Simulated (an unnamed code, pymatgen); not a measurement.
# Simulating diffraction from ZrZn₃Fe₂

Wanted: positions, intensities and indices of the lines of ZrZn3Fe2. The structure is made up (other elements in a known structure type) and was relaxed with DFT (PBEsol) in that symmetry; it need not be stable.

Library: pymatgen 2026.9.24; kinematic powder neutron diffraction, constant wavelength, bound coherent scattering lengths of natural elements, Lorentz factor 1/(sin² θ cos θ), nuclear scattering alone.

## Run 1: neutrons of λ = 2.52 Å

File run.py:

```python
from pymatgen.analysis.diffraction.neutron import NDCalculator
from pymatgen.core import Lattice, Structure

s = Structure.from_spacegroup(
    "P6/mmm", Lattice.hexagonal(4.84823, 4.17965),
    ["Zr", "Zn", "Fe"],
    [[0, 0, 0],
     [0, 0.5, 0.5],
     [2/3, 1/3, 0]], tol=1e-3)
print(s.composition.formula, "|", len(s), "sites | density %.3f g/cm^3" % s.density)
calc = NDCalculator(wavelength=2.52)
pat = calc.get_pattern(s, two_theta_range=(5, 120))
from math import pi
print("  2theta        Q        d        I  hkl")
for tt, d, i, hkls in zip(pat.x, pat.d_hkls, pat.y, pat.hkls):
    if i >= 0.1:
        print(f"{tt:8.3f} {2 * pi / d:8.4f} {d:8.4f} {i:8.2f}  " + " ".join("(" + " ".join(map(str, h["hkl"])) + ")x%d" % h["multiplicity"] for h in hkls))
```

```console
$ python run.py
```

```text
Zr1 Zn3 Fe2 | 6 sites | density 7.790 g/cm^3
  2theta        Q        d        I  hkl
  34.926   1.4965   4.1987    10.59  (1 0 -1 0)x6
  35.091   1.5033   4.1796     4.48  (0 0 0 1)x2
  50.347   2.1211   2.9622     2.01  (1 0 -1 1)x12
  62.635   2.5920   2.4241    25.78  (2 -1 -1 0)x6
  73.767   2.9929   2.0993    10.82  (2 0 -2 0)x6
  73.865   2.9963   2.0970   100.00  (2 -1 -1 1)x12
  74.159   3.0066   2.0898    30.58  (0 0 0 2)x2
  84.388   3.3492   1.8760    32.03  (2 0 -2 1)x12
  84.672   3.3584   1.8709     5.43  (1 0 -1 2)x12
 105.117   3.9593   1.5870     4.75  (3 -1 -2 0)x12
 105.508   3.9696   1.5828    31.02  (2 -1 -1 2)x12
 116.266   4.2351   1.4836     1.73  (3 -1 -2 1)x24
 116.582   4.2423   1.4811    16.38  (2 0 -2 2)x12
```

Time and hardware: 1.5 s on 4 threads of Arm Neoverse V1, with other jobs on the host, peak memory 0.16 GiB.

13 lines are printed; the strongest is 111 at 73.86° (d = 2.097 Å).

**Reading.** The cell of run 1 is hexagonal, P6/mmm. In the true structure no condition holds for general hkl: the lattice is primitive. The space group sets no further condition on zones or rows. Absences alone leave P3, P-3, P312, P321, P3m1, P31m, P-31m, P-3m1, P6, P-6, P6/m, P622, P6mm, P-6m2, P-62m and P6/mmm; intensities must choose among them. pymatgen writes hexagonal indices with four numbers and prints one member of each family of equal d, which need not be the member that the centring allows; its multiplicities count absent members too.

[Logs are printed without paths, hosts, clocks, repeated set-up lines and the standing remarks that a program may print on its own settings, such as how far it seeks lower states.]

[A formula made up here can match a known compound.]
